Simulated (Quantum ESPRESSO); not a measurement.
# MnO (Manganosite): spin spirals in supercells

Aim: the energy of flat spin spirals of MnO (Manganosite) that close within a few cells.

Method: PBE; plane waves with GBRV 1.5 PBE potentials, no spin-orbit coupling, flat spiral in a supercell, in Quantum ESPRESSO 7.5.

## (1) Starting point

It takes space group Fm-3m (No. 225, cubic). Conventional cell: a = 4.446 Å, b = 4.446 Å, c = 4.446 Å, α = 90.00°, β = 90.00°, γ = 90.00°. Nearest to Mn lie 6 O at 2.22 Å. Nearest to O lie 6 Mn at 2.22 Å. Farther neighbours and most contacts between anions are not listed.

The cell comes from the Crystallography Open Database.

## (2) Parallel moments, one cell

File pw.in:

```
&CONTROL
  calculation = 'scf'
  prefix = 'pwscf'
  outdir = './tmp'
  pseudo_dir = './pseudo'
  disk_io = 'nowf'
/
&SYSTEM
  ibrav = 0
  celldm(1) = 8
  nat = 2
  ntyp = 2
  ecutwfc = 34
  ecutrho = 238
  nbnd = 34
  occupations = 'smearing'
  smearing = 'fd'
  degauss = 0.00734986
  noncolin = .true.
  starting_magnetization(1) = 0.3
  angle1(1) = 90
  angle2(1) = 0
  starting_magnetization(2) = 0
/
&ELECTRONS
  conv_thr = 2d-08
  electron_maxstep = 150
  mixing_beta = 0.3
/
ATOMIC_SPECIES
Mn     54.9380 mn_pbe_v1.5.uspp.F.UPF
O      15.9990 o_pbe_v1.2.uspp.F.UPF
CELL_PARAMETERS alat
   0.0000000000000    0.5251076468804    0.5251076468804
   0.5251076468804    0.0000000000000    0.5251076468804
   0.5251076468804    0.5251076468804    0.0000000000000
ATOMIC_POSITIONS crystal
Mn      0.0000000000    0.0000000000    0.0000000000
O       0.5000000000    0.5000000000    0.5000000000
K_POINTS automatic
12 6 6 0 0 0
```

Started as:

```console
$ OMP_NUM_THREADS=1 mpirun -n 4 pw.x -nk 4 -in pw.in > pw.out
```

The log of the run:

```text
Program PWSCF v.7.5 starts

     Fixed quantization axis for GGA:     1.000000    0.000000    0.000000
     Message from routine setup:
     using ibrav=0 with symmetry is DISCOURAGED, use correct ibrav instead

     K-points division:     npool     =       4
     Subspace diagonalization in iterative solution of the eigenvalue problem:

     G-vector sticks info
     --------------------
     sticks:   dense  smooth     PW     G-vecs:    dense   smooth      PW
     Sum         583     337    109                 9257     3943     749

     Using Slab Decomposition

     bravais-lattice index     =            0
     lattice parameter (alat)  =       8.0000  a.u.
     unit-cell volume          =     148.2672 (a.u.)^3
     number of atoms/cell      =            2
     number of atomic types    =            2
     number of electrons       =        21.00
     number of Kohn-Sham states=           34
     kinetic-energy cutoff     =      34.0000  Ry
     charge density cutoff     =     238.0000  Ry
     scf convergence threshold =      2.0E-08
     mixing beta               =       0.3000
     number of iterations used =            8  plain     mixing
     Exchange-correlation= SLA  PW   PBE  PBE
                           (   1   4   3   4   0   0   0)
     Noncollinear calculation without spin-orbit

     celldm(1)=   8.000000  celldm(2)=   0.000000  celldm(3)=   0.000000
     celldm(4)=   0.000000  celldm(5)=   0.000000  celldm(6)=   0.000000

     crystal axes: (cart. coord. in units of alat)
               a(1) = (   0.000000   0.525108   0.525108 )
               a(2) = (   0.525108   0.000000   0.525108 )
               a(3) = (   0.525108   0.525108   0.000000 )

     reciprocal axes: (cart. coord. in units 2 pi/alat)
               b(1) = ( -0.952186  0.952186  0.952186 )
               b(2) = (  0.952186 -0.952186  0.952186 )
               b(3) = (  0.952186  0.952186 -0.952186 )

     PseudoPot. # 1 for Mn read from file:
     mn_pbe_v1.5.uspp.F.UPF
     Pseudo is Ultrasoft + core correction, Zval = 15.0
     Generated by new atomic code, or converted to UPF format
     Using radial grid of  859 points,  6 beta functions with:
                l(1) =   0
                l(2) =   0
                l(3) =   1
                l(4) =   1
                l(5) =   2
                l(6) =   2
     Q(r) pseudized with  8 coefficients,  rinner =    0.950   0.950   0.950
                                                       0.950   0.950

     PseudoPot. # 2 for O  read from file:
     o_pbe_v1.2.uspp.F.UPF
     Pseudo is Ultrasoft + core correction, Zval =  6.0
     Generated by new atomic code, or converted to UPF format
     Using radial grid of  737 points,  5 beta functions with:
                l(1) =   0
                l(2) =   0
                l(3) =   1
                l(4) =   1
                l(5) =   2
     Q(r) pseudized with  8 coefficients,  rinner =    0.900   0.900   0.900
                                                       0.900   0.900

     atomic species   valence    mass     pseudopotential
     Mn               15.00    54.93800     Mn( 1.00)
     O                 6.00    15.99900     O ( 1.00)

     16 Sym. Ops., with inversion, found

   Cartesian axes

     site n.     atom                  positions (alat units)
         1        Mn     tau(   1) = (   0.0000000   0.0000000   0.0000000  )
         2        O      tau(   2) = (   0.5251076   0.5251076   0.5251076  )

     number of k points=    93  Fermi-Dirac smearing, width (Ry)=  0.0073
                       cart. coord. in units 2pi/alat
        k(    1) = (   0.0000000   0.0000000   0.0000000), wk =   0.0023148
        k(    2) = (   0.1586976   0.1586976  -0.1586976), wk =   0.0185185
        k(    3) = (   0.3173952   0.3173952  -0.3173952), wk =   0.0185185
        k(    4) = (  -0.4760929  -0.4760929   0.4760929), wk =   0.0092593
        k(    5) = (   0.3173952   0.0000000  -0.0000000), wk =   0.0046296
        [... 88 further k-points ...]

     Dense  grid:     9257 G-vectors     FFT dimensions: (  30,  30,  30)

     Smooth grid:     3943 G-vectors     FFT dimensions: (  24,  24,  24)

     Check: negative core charge=   -0.000035
     Generating pointlists ...
     new r_m :   0.2166 (alat units)  1.7329 (a.u.) for type    1
     new r_m :   0.2166 (alat units)  1.7329 (a.u.) for type    2

     Initial potential from superposition of free atoms

     starting charge      20.4999, renormalised to      21.0000

 ==============================================================================
     atom number    1 relative position :    0.0000   0.0000   0.0000
     charge :    12.848183  (integrated on a sphere of radius 0.217)
     magnetization :          3.829925    0.000000    0.000000
     magnetization/charge:    0.298091    0.000000    0.000000
     polar coord.: r, theta, phi [deg] :     3.829925   90.000000    0.000000

 ==============================================================================

 ==============================================================================
     atom number    2 relative position :    0.5251   0.5251   0.5251
     charge :     5.628793  (integrated on a sphere of radius 0.217)
     magnetization :          0.098556    0.000000    0.000000
     magnetization/charge:    0.017509    0.000000    0.000000
     polar coord.: r, theta, phi [deg] :     0.098556   90.000000    0.000000

 ==============================================================================
     Starting wfcs are   34 randomized atomic wfcs

     Self-consistent Calculation

     iteration #  1     ecut=    34.00 Ry     beta= 0.30
     Davidson diagonalization with overlap
     ethr =  1.00E-02,  avg # of iterations =  3.1

     total energy              =    -243.35242781 Ry
     estimated scf accuracy    <       0.73354964 Ry

     total magnetization       =     4.51    -0.00     0.00 Bohr mag/cell
     absolute magnetization    =     4.51 Bohr mag/cell

     iteration #  2     ecut=    34.00 Ry     beta= 0.30
     Davidson diagonalization with overlap
     ethr =  3.49E-03,  avg # of iterations =  2.2

     total energy              =    -243.52364488 Ry
     estimated scf accuracy    <       0.06416170 Ry

     total magnetization       =     4.59     0.00    -0.00 Bohr mag/cell
     absolute magnetization    =     4.59 Bohr mag/cell

     iteration #  3     ecut=    34.00 Ry     beta= 0.30
     Davidson diagonalization with overlap
     ethr =  3.06E-04,  avg # of iterations =  1.7

     total energy              =    -243.53584095 Ry
     estimated scf accuracy    <       0.01120271 Ry

     total magnetization       =     4.69     0.00     0.00 Bohr mag/cell
     absolute magnetization    =     4.69 Bohr mag/cell

     [... further iterations left out ...]

     iteration #  7     ecut=    34.00 Ry     beta= 0.30
     Davidson diagonalization with overlap
     ethr =  1.22E-07,  avg # of iterations =  2.0

     total energy              =    -243.53887260 Ry
     estimated scf accuracy    <       0.00000452 Ry

     total magnetization       =     4.76     0.00    -0.00 Bohr mag/cell
     absolute magnetization    =     4.76 Bohr mag/cell

     iteration #  8     ecut=    34.00 Ry     beta= 0.30
     Davidson diagonalization with overlap
     ethr =  2.15E-08,  avg # of iterations =  2.0

     total energy              =    -243.53887435 Ry
     estimated scf accuracy    <       0.00000080 Ry

     total magnetization       =     4.76     0.00    -0.00 Bohr mag/cell
     absolute magnetization    =     4.76 Bohr mag/cell

     iteration #  9     ecut=    34.00 Ry     beta= 0.30
     Davidson diagonalization with overlap
     ethr =  3.79E-09,  avg # of iterations =  2.0

     total energy              =    -243.53887476 Ry
     estimated scf accuracy    <       0.00000002 Ry

     total magnetization       =     4.76    -0.00     0.00 Bohr mag/cell
     absolute magnetization    =     4.76 Bohr mag/cell

     iteration # 10     ecut=    34.00 Ry     beta= 0.30
     Davidson diagonalization with overlap
     ethr =  1.02E-10,  avg # of iterations =  1.7

 ==============================================================================
     atom number    1 relative position :    0.0000   0.0000   0.0000
     charge :    12.600580  (integrated on a sphere of radius 0.217)
     magnetization :          4.046373   -0.000000   -0.000000
     magnetization/charge:    0.321126   -0.000000   -0.000000
     polar coord.: r, theta, phi [deg] :     4.046373   90.000000   -0.000000

 ==============================================================================

 ==============================================================================
     atom number    2 relative position :    0.5251   0.5251   0.5251
     charge :     5.935917  (integrated on a sphere of radius 0.217)
     magnetization :          0.229716   -0.000000   -0.000000
     magnetization/charge:    0.038699   -0.000000   -0.000000
     polar coord.: r, theta, phi [deg] :     0.229716   90.000000   -0.000000

 ==============================================================================

     End of self-consistent calculation

     [... lines left out ...]
     the Fermi energy is    13.3534 ev

!    total energy              =    -243.53887496 Ry
     estimated scf accuracy    <       0.00000001 Ry
     smearing contrib. (-TS)   =      -0.00188931 Ry
     internal energy E=F+TS    =    -243.53698565 Ry

     The total energy is F=E-TS. E is the sum of the following terms:
     one-electron contribution =    -109.42077958 Ry
     hartree contribution      =      65.77435427 Ry
     xc contribution           =     -34.11491783 Ry
     ewald contribution        =    -165.77564252 Ry

     total magnetization       =     4.76    -0.00    -0.00 Bohr mag/cell
     absolute magnetization    =     4.76 Bohr mag/cell

     convergence has been achieved in  10 iterations

=------------------------------------------------------------------------------=
   JOB DONE.
=------------------------------------------------------------------------------=
```

The job ended after 13 s (4 MPI ranks of Arm Neoverse V2, shared host; peak memory 0.29 GiB; 51 s of CPU time).

Spin moment in the atom's sphere by atom:

| atom | x (μB) | y (μB) | z (μB) | size |
| --- | --- | --- | --- | --- |
| Mn1 | 4.05 | 0.00 | 0.00 | 4.05 |
| O2 | 0.23 | 0.00 | 0.00 | 0.23 |

This step gave:

| Property | Result |
| --- | --- |
| smearing term TS | 0.02571 eV |
| magnetization | 4.761, 0, 0 μB |
| absolute magnetization | 4.761 μB |
| final state | ferromagnetic |

## (3) One turn in 2 cells along the input cell's a

Neighbouring cells are turned by 180° in the xy plane; the cell holds 4 atoms.

File pw.in:

```
&CONTROL
  calculation = 'scf'
  prefix = 'pwscf'
  outdir = './tmp'
  pseudo_dir = './pseudo'
  disk_io = 'nowf'
/
&SYSTEM
  ibrav = 0
  celldm(1) = 8
  nat = 4
  ntyp = 4
  ecutwfc = 34
  ecutrho = 238
  nbnd = 60
  occupations = 'smearing'
  smearing = 'fd'
  degauss = 0.00734986
  noncolin = .true.
  starting_magnetization(1) = 0.3
  angle1(1) = 90
  angle2(1) = 0
  starting_magnetization(2) = 0.3
  angle1(2) = 90
  angle2(2) = 180
  starting_magnetization(3) = 0
  starting_magnetization(4) = 0
/
&ELECTRONS
  conv_thr = 4d-08
  electron_maxstep = 150
  mixing_beta = 0.3
/
ATOMIC_SPECIES
Mn1    54.9380 mn_pbe_v1.5.uspp.F.UPF
Mn2    54.9380 mn_pbe_v1.5.uspp.F.UPF
O1     15.9990 o_pbe_v1.2.uspp.F.UPF
O2     15.9990 o_pbe_v1.2.uspp.F.UPF
CELL_PARAMETERS alat
   0.0000000000000    1.0502152937608    1.0502152937608
   0.5251076468804    0.0000000000000    0.5251076468804
   0.5251076468804    0.5251076468804    0.0000000000000
ATOMIC_POSITIONS crystal
Mn1     0.0000000000    0.0000000000    0.0000000000
Mn2     0.5000000000    0.0000000000    0.0000000000
O1      0.2500000000    0.5000000000    0.5000000000
O2      0.7500000000    0.5000000000    0.5000000000
K_POINTS automatic
6 6 6 0 0 0
```

The log of the run:

```text
     [... lines left out ...]
Program PWSCF v.7.5 starts
     [... lines left out ...]
     number of atoms/cell      =            4
     [... lines left out ...]
     number of electrons       =        42.00
     number of Kohn-Sham states=           60
     kinetic-energy cutoff     =      34.0000  Ry
     charge density cutoff     =     238.0000  Ry
     scf convergence threshold =      4.0E-08
     [... lines left out ...]
     Noncollinear calculation without spin-orbit
     [... lines left out ...]
      2 Sym. Ops. (no inversion) found
     [... lines left out ...]
     number of k points=   114  Fermi-Dirac smearing, width (Ry)=  0.0073
     [... lines left out ...]
     iteration # 10     ecut=    34.00 Ry     beta= 0.30
     [... lines left out ...]
     atom number    1 relative position :    0.0000   0.0000   0.0000
     [... lines left out ...]
     magnetization :          4.071480   -0.000007   -0.000007
     [... lines left out ...]
     atom number    2 relative position :    0.0000   0.5251   0.5251
     [... lines left out ...]
     magnetization :         -4.071479    0.000010    0.000010
     [... lines left out ...]
     atom number    3 relative position :    0.5251   0.5251   0.5251
     [... lines left out ...]
     magnetization :         -0.000000   -0.000000   -0.000000
     [... lines left out ...]
     atom number    4 relative position :    0.5251   1.0502   1.0502
     [... lines left out ...]
     magnetization :         -0.000001   -0.000002   -0.000002
     [... lines left out ...]
     the Fermi energy is    13.2014 ev
!    total energy              =    -487.09728740 Ry
     estimated scf accuracy    <          3.1E-09 Ry
     smearing contrib. (-TS)   =      -0.00007996 Ry
     [... lines left out ...]
     total magnetization       =     0.00     0.00     0.00 Bohr mag/cell
     absolute magnetization    =     9.07 Bohr mag/cell
     convergence has been achieved in  10 iterations
```

Run time: 61 s. Hardware: 4 MPI ranks; peak memory 0.55 GiB; 4 min of CPU time.

Spin moment in the atom's sphere by atom:

| atom | x (μB) | y (μB) | z (μB) | size |
| --- | --- | --- | --- | --- |
| Mn1 | 4.07 | 0.00 | 0.00 | 4.07 |
| Mn2 | -4.07 | 0.00 | 0.00 | 4.07 |
| O3 | 0.00 | 0.00 | 0.00 | 0.00 |
| O4 | 0.00 | 0.00 | 0.00 | 0.00 |

Read from the output:

- smearing term TS: 0.001088 eV
- magnetization: 0, 0, 0 μB
- absolute magnetization: 9.068 μB
- final state: antiferromagnetic

## (4) One turn in 3 cells along the input cell's a

Neighbouring cells are turned by 120° in the xy plane; the cell holds 6 atoms.

File pw.in:

```
&CONTROL
  calculation = 'scf'
  prefix = 'pwscf'
  outdir = './tmp'
  pseudo_dir = './pseudo'
  disk_io = 'nowf'
/
&SYSTEM
  ibrav = 0
  celldm(1) = 8
  nat = 6
  ntyp = 6
  ecutwfc = 34
  ecutrho = 238
  nbnd = 84
  occupations = 'smearing'
  smearing = 'fd'
  degauss = 0.00734986
  noncolin = .true.
  starting_magnetization(1) = 0.3
  angle1(1) = 90
  angle2(1) = 0
  starting_magnetization(2) = 0.3
  angle1(2) = 90
  angle2(2) = 120
  starting_magnetization(3) = 0.3
  angle1(3) = 90
  angle2(3) = -120
  starting_magnetization(4) = 0
  starting_magnetization(5) = 0
  starting_magnetization(6) = 0
/
&ELECTRONS
  conv_thr = 6d-08
  electron_maxstep = 150
  mixing_beta = 0.3
/
ATOMIC_SPECIES
Mn1    54.9380 mn_pbe_v1.5.uspp.F.UPF
Mn2    54.9380 mn_pbe_v1.5.uspp.F.UPF
Mn3    54.9380 mn_pbe_v1.5.uspp.F.UPF
O1     15.9990 o_pbe_v1.2.uspp.F.UPF
O2     15.9990 o_pbe_v1.2.uspp.F.UPF
O3     15.9990 o_pbe_v1.2.uspp.F.UPF
CELL_PARAMETERS alat
   0.0000000000000    1.5753229406412    1.5753229406412
   0.5251076468804    0.0000000000000    0.5251076468804
   0.5251076468804    0.5251076468804    0.0000000000000
ATOMIC_POSITIONS crystal
Mn1     0.0000000000    0.0000000000    0.0000000000
Mn2     0.3333333333    0.0000000000    0.0000000000
Mn3     0.6666666667    0.0000000000    0.0000000000
O1      0.1666666667    0.5000000000    0.5000000000
O2      0.5000000000    0.5000000000    0.5000000000
O3      0.8333333333    0.5000000000    0.5000000000
K_POINTS automatic
4 6 6 0 0 0
```

The log of the run:

```text
     [... lines left out ...]
Program PWSCF v.7.5 starts
     [... lines left out ...]
     number of atoms/cell      =            6
     [... lines left out ...]
     number of electrons       =        63.00
     number of Kohn-Sham states=           84
     kinetic-energy cutoff     =      34.0000  Ry
     charge density cutoff     =     238.0000  Ry
     scf convergence threshold =      6.0E-08
     [... lines left out ...]
     Noncollinear calculation without spin-orbit
     [... lines left out ...]
     No symmetry found
     [... lines left out ...]
     number of k points=   144  Fermi-Dirac smearing, width (Ry)=  0.0073
     [... lines left out ...]
     iteration # 10     ecut=    34.00 Ry     beta= 0.30
     [... lines left out ...]
     atom number    1 relative position :    0.0000   0.0000   0.0000
     [... lines left out ...]
     magnetization :          4.089222    0.000016   -0.000013
     [... lines left out ...]
     atom number    2 relative position :    0.0000   0.5251   0.5251
     [... lines left out ...]
     magnetization :         -2.044609    3.541370    0.000008
     [... lines left out ...]
     atom number    3 relative position :    0.0000   1.0502   1.0502
     [... lines left out ...]
     magnetization :         -2.044609   -3.541369    0.000053
     [... lines left out ...]
     atom number    4 relative position :    0.5251   0.5251   0.5251
     [... lines left out ...]
     magnetization :          0.064643    0.111953   -0.000000
     [... lines left out ...]
     atom number    5 relative position :    0.5251   1.0502   1.0502
     [... lines left out ...]
     magnetization :         -0.129275    0.000001    0.000002
     [... lines left out ...]
     atom number    6 relative position :    0.5251   1.5753   1.5753
     [... lines left out ...]
     magnetization :          0.064644   -0.111952    0.000001
     [... lines left out ...]
     the Fermi energy is    13.2654 ev
!    total energy              =    -730.63609570 Ry
     estimated scf accuracy    <       0.00000002 Ry
     smearing contrib. (-TS)   =      -0.00119623 Ry
     [... lines left out ...]
     total magnetization       =     0.00     0.00     0.00 Bohr mag/cell
     absolute magnetization    =    14.00 Bohr mag/cell
     convergence has been achieved in  10 iterations
```

Elapsed: 3.1 min, on 4 MPI ranks; peak memory 1 GiB; 12 min of CPU time.

Spin moment in the atom's sphere by atom:

| atom | x (μB) | y (μB) | z (μB) | size |
| --- | --- | --- | --- | --- |
| Mn1 | 4.09 | 0.00 | 0.00 | 4.09 |
| Mn2 | -2.04 | 3.54 | 0.00 | 4.09 |
| Mn3 | -2.04 | -3.54 | 0.00 | 4.09 |
| O4 | 0.06 | 0.11 | 0.00 | 0.13 |
| O5 | -0.13 | 0.00 | 0.00 | 0.13 |
| O6 | 0.06 | -0.11 | 0.00 | 0.13 |

This step gave:

| Property | Result |
| --- | --- |
| smearing term TS | 0.01628 eV |
| magnetization | 0, 0, 0 μB |
| absolute magnetization | 14.00 μB |
| final state | non-collinear |

Valence density in the ac plane at fractional y = 0.000, with atoms of Mn within 0.2 Å of it. It is the smooth field of the valence electrons, not physical close to the nuclei.

Values in e/Å³, 5 rows by 16 columns, each cell a mean:
```
12  2  0  0  2 12  6  0  0  1  9 10  1  0  0  6
 1  1  0  0  0  1  1  0  0  0  0  1  0  0  0  0
 0  0  0  0  0  0  0  0  0  0  0  0  0  0  0  0
 1  0  0  0  1  1  0  0  0  1  1  0  0  0  1  2
 9  1  0  0  9 13  2  0  0  4 14  6  0  0  1 13
```
Columns run along a (9.4 Å), rows up along c (3.1 Å). Atoms in or near the plane, at fractional coordinates: Mn at (0.00, 0.00), Mn at (0.33, 0.00), Mn at (0.67, 0.00).

(Continued in part 2 of 2.)

[Logs and program files are shortened in this print: banners, set-up blocks, solver, clock and traceback lines can be left out without a mark of their own.]

[Logs are printed without paths, hosts, clocks, repeated set-up lines and the standing remarks that a program may print on its own settings, such as how far it seeks lower states.]

[Hosts, paths, dates, database ids (printed as entryN), source tags and the programs' standing remarks are cut or masked in the printed files.]

[Where a cell is said to come from a database of computed structures, the database is the Materials Project.]
